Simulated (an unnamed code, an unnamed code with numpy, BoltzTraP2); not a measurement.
# Strain and the band edges of SiPbN2 (invented, chalcopyrite type), part 2 of 2

What does a small strain do to the gap and valleys of SiPbN2 (invented, chalcopyrite type)? The cell was relaxed beforehand at this level; its volume lies 2.9 % over that of the starting entry.

unnamed code; DFT LDA, scalar-relativistic, plane waves, PAW.

So far. Step 5 (Strained cell: uniform, -0.5 %): The pressure is 2.53 GPa.

### 8. Strained cell: along z, +0.5 %

A stretch along z gives the potentials and stresses for that axis.

The cell differs from the one that the last finished run ended in (a 5.263 → 5.283 Å, b 5.263 → 5.283 Å, c 5.263 → 5.283 Å, β 118.8 → 119.0°).

File input.yaml:

```yaml
crystal:
  lattice:
    - [-2.680192372, 2.680192372, 3.6794589986]
    - [2.680192372, -2.680192372, 3.6794589986]
    - [2.680192372, 2.680192372, -3.6794589986]
  atoms:
    - { symbol: Pb, position: [0.0, 0.0, 0.0] }
    - { symbol: Pb, position: [0.75, 0.25, 0.5] }
    - { symbol: Si, position: [0.5, 0.5, 0.0] }
    - { symbol: Si, position: [0.25, 0.75, 0.5] }
    - { symbol: "N", position: [0.375, 0.7397510259, -0.1352489741] }
    - { symbol: "N", position: [0.875, 0.5102489741, 0.1352489741] }
    - { symbol: "N", position: [0.2602489741, 0.125, 0.6352489741] }
    - { symbol: "N", position: [0.4897510259, 0.625, 0.3647510259] }
kpoints:
  mp_grid: { grid: [8, 8, 8] }
hamiltonian:
  xc: lda
scf:
  occupations: { method: gaussian, width: 0.01 }
  n_extra_bands: 9
output:
  forces: true
  stress: true
  eigenvalues: true
  eigenstates:
    kpoints:
      - [0.0, 0.0, 0.0]
      - [-0.295939357, 0.295939357, -0.295939357]
      - [-0.295939357, 0.295939357, 0.295939357]
  write_potential: true
  volumetric_format: npy
relax:
  adjacent_minimum: "off"
  f_tol: 0.002
  max_steps: 30
```

On the command line:

```
> dft run input.yaml --threads 4 --pin off --max-ram 9216MiB --backend cpu --events-out ev --progress --plain --runs-dir out
```

Numbers of over 12 decimals in the logs are rounded to 6 here.

Log:

```text
[...]
Crystal: 8 atoms, lattice volume = 105.725 Å³
Basis set: ecut = 420 eV, 2069 PW (Γ)
Bands: 37, of which v1, the nominal top of the filled ones, is band 28 counted from 1 (27 counted from 0)
Symmetry: 8 space group operations
[...]
k-points: 59 of 512 (time reversal used)
[...]
atoms:
    - { symbol: Pb, position: [0, 0, 0] }
    - { symbol: Pb, position: [0.75, 0.250000, 0.5] }
    - { symbol: Si, position: [0.5, 0.5, 0] }
    - { symbol: Si, position: [0.250000, 0.75, 0.5] }
    - { symbol: N, position: [0.375, 0.739347, -0.135653] }
    - { symbol: N, position: [0.875, 0.510653, 0.135653] }
    - { symbol: N, position: [0.260653, 0.125000, 0.635653] }
    - { symbol: N, position: [0.489347, 0.625, 0.364347] }
[key lines of the parts left out:]
SCF converged after 6 iterations
Free energy (F): -25920.986230 eV
Fermi energy:    10.963831 eV
P = ⅓ Tr σ = -0.6989 GPa (-6.989 kbar)
```

Wall time 6.5 s (4 threads of AMD EPYC 9R45, shared host); peak memory 0.58 GiB; 25 s of CPU time.

From the run's Fermi level; bands 1 to 28 are filled. Levels at the listed points:

```
     k1      k2       k3  band 26 (eV)  band 27 (eV)  band 28 (eV)  band 29 (eV)  band 30 (eV)  band 31 (eV)
      0       0        0        -2.171        -1.936       -0.9827        0.1408         2.975         2.975
-0.2959  0.2959  -0.2959        -1.867        -1.042        -0.108        0.8169         2.489         3.294
-0.2959  0.2959   0.2959        -1.867        -1.042        -0.108        0.8169         2.489         3.294
```

### 9. Strained cell: along z, -0.5 %

The opposite sign, so that central differences cancel the even orders.

The cell differs from the one that the last finished run ended in (a 5.283 → 5.257 Å, b 5.283 → 5.257 Å, c 5.283 → 5.257 Å, α 119.0 → 118.7°, β 119.0 → 118.7°, γ 91.7 → 92.3°).

input.yaml, as its differences from that of step 8:

```diff
@@ -2,5 +2,5 @@
   lattice:
-    - [-2.680192372, 2.680192372, 3.6794589986]
-    - [2.680192372, -2.680192372, 3.6794589986]
-    - [2.680192372, 2.680192372, -3.6794589986]
+    - [-2.680192372, 2.680192372, 3.6428474663]
+    - [2.680192372, -2.680192372, 3.6428474663]
+    - [2.680192372, 2.680192372, -3.6428474663]
   atoms:
```

Log:

```text
[...]
Crystal: 8 atoms, lattice volume = 104.673 Å³
Basis set: ecut = 420 eV, 2053 PW (Γ)
Bands: 37, of which v1, the nominal top of the filled ones, is band 28 counted from 1 (27 counted from 0)
Symmetry: 8 space group operations
[...]
k-points: 59 of 512 (time reversal used)
[...]
atoms:
    - { symbol: Pb, position: [0, 0, 0] }
    - { symbol: Pb, position: [0.75, 0.250000, 0.5] }
    - { symbol: Si, position: [0.5, 0.5, 0] }
    - { symbol: Si, position: [0.250000, 0.75, 0.5] }
    - { symbol: N, position: [0.375, 0.740153, -0.134847] }
    - { symbol: N, position: [0.875000, 0.509847, 0.134847] }
    - { symbol: N, position: [0.259847, 0.125, 0.634847] }
    - { symbol: N, position: [0.490153, 0.625000, 0.365153] }
[key lines of the parts left out:]
SCF converged after 6 iterations
Free energy (F): -25920.986214 eV
Fermi energy:    11.145115 eV
P = ⅓ Tr σ = 0.7093 GPa (7.093 kbar)
```

Wall time 6.3 s (4 threads); peak memory 0.57 GiB.

From the run's Fermi level; bands 1 to 28 are filled. Levels at the listed points:

```
     k1      k2       k3  band 26 (eV)  band 27 (eV)  band 28 (eV)  band 29 (eV)  band 30 (eV)  band 31 (eV)
      0       0        0        -2.207         -1.96            -1        0.1765         2.986         2.986
-0.2959  0.2959  -0.2959          -1.9         -1.06       -0.1449        0.8215         2.496         3.332
-0.2959  0.2959   0.2959          -1.9         -1.06       -0.1449        0.8215         2.496         3.332
```

### 10. Deformation potentials

Levels of different cells share no zero. Differences between bands need none; single edges are taken against the potential at the nuclei and a deep semicore band.

This step: DFT LDA, scalar-relativistic, plane waves, PAW (unnamed code with numpy post-processing).

This step gave:

```
modulus for uniform scaling (Voigt)     : 163.1 GPa
conduction volume potential             : -1.786 eV, from the deepest semicore band
valence volume potential                : -3.385 eV, from the deepest semicore band
longitudinal constants                  : 286.5, 286.5, 153.8 GPa, along x, y and z of the run's Cartesian frame, ions relaxed
effective acoustic potentials           : 5.4, 3.57 eV, electrons and holes, as the scattering model takes them: the volume part, with a shear part where a uniaxial potential or b and d were obtained; below cubic symmetry the r.m.s. over the strain directions that were run, each counted once
bulk modulus                            : 149 GPa
volume deformation potential of the gap : 1.599 eV, dE_gap/dlnV
pressure coefficient of the gap         : 26.8 meV/GPa
```

Central differences at +-0.005; hydro per unit volume strain; mean over a degenerate set; potential at the nuclei: smooth potential under a Gaussian of 0.2 Å, mean over atoms; neither reference gives absolute potentials. Deformation, by row:

```
strain        band       point  kx (Å⁻¹)  ky (Å⁻¹)  kz (Å⁻¹)  dE/d(strain), from the electrostatic potential at the nuclei (eV)  the same from the deepest semicore band (eV)  lowest branch less the mean (eV)  highest branch less the mean (eV)
 hydro  conduction           Γ         0         0         0                                                              0.959                                        -1.786                                 -                                  -
 hydro     valence  Γ-S_0 0.77         0    -0.694         0                                                             -0.639                                        -3.385                                 -                                  -
    xx  conduction           Γ         0         0         0                                                              4.154                                         1.116                                 -                                  -
    xx     valence  Γ-S_0 0.77         0    -0.694         0                                                             -3.043                                        -6.081                                 -                                  -
    xx     valence  Γ-S_0 0.77     0.694         0         0                                                             -0.689                                        -3.727                                 -                                  -
    zz  conduction           Γ         0         0         0                                                             -5.421                                        -7.555                                 -                                  -
    zz     valence  Γ-S_0 0.77         0    -0.694         0                                                              1.841                                        -0.294                                 -                                  -
```

One per cent more volume, by uniform scaling, moves the gap of 0.28 eV by +16 meV.

### 11. What came out

| Property | Result |
| --- | --- |
| modulus for uniform scaling (Voigt) | 163.1 GPa |
| conduction volume potential | -1.786 eV, from the deepest semicore band |
| valence volume potential | -3.385 eV, from the deepest semicore band |
| longitudinal constants | 286.5, 286.5, 153.8 GPa, along x, y and z of the run's Cartesian frame, ions relaxed |
| effective acoustic potentials | 5.4, 3.57 eV, electrons and holes, as the scattering model takes them: the volume part, with a shear part where a uniaxial potential or b and d were obtained; below cubic symmetry the r.m.s. over the strain directions that were run, each counted once |
| bulk modulus | 149 GPa |
| volume deformation potential of the gap | 1.599 eV, dE_gap/dlnV |
| pressure coefficient of the gap | 26.8 meV/GPa |

What this shows: The gap changes by 1.60 eV per unit of uniform volume strain, and by 27 meV per GPa of hydrostatic pressure. Uniform shrinking of the cell narrows the gap. Pressure strains the axes unevenly, so the pressure coefficient follows from the strain along each axis and is not the volume potential over the bulk modulus. Differences between bands need no reference. Shifts of a single edge depend on the reference, and neither one used here is absolute. Spin–orbit coupling is left out, which can shift and split bands of the heavier elements. The structure was built on a prototype and is not known to exist; its stability against other structures was not tested. A zone-centre mode is imaginary: this structure is unstable and would distort. Heavy hole masses rest on level differences of a few meV, which the changing plane-wave count disturbs at this cutoff; they can be off by a quarter. Below cubic symmetry pressure strains the axes unequally, so the pressure coefficient is built from the potentials along the axes and differs from −a/B.

[Launcher and loader lines and one remark on files are left out of these logs.]

[Logs are printed without paths, hosts, clocks, repeated set-up lines and the standing remarks that a program may print on its own settings, such as how far it seeks lower states.]

[Hosts, paths, dates, database ids (printed as entryN), source tags and the programs' standing remarks are cut or masked in the printed files.]
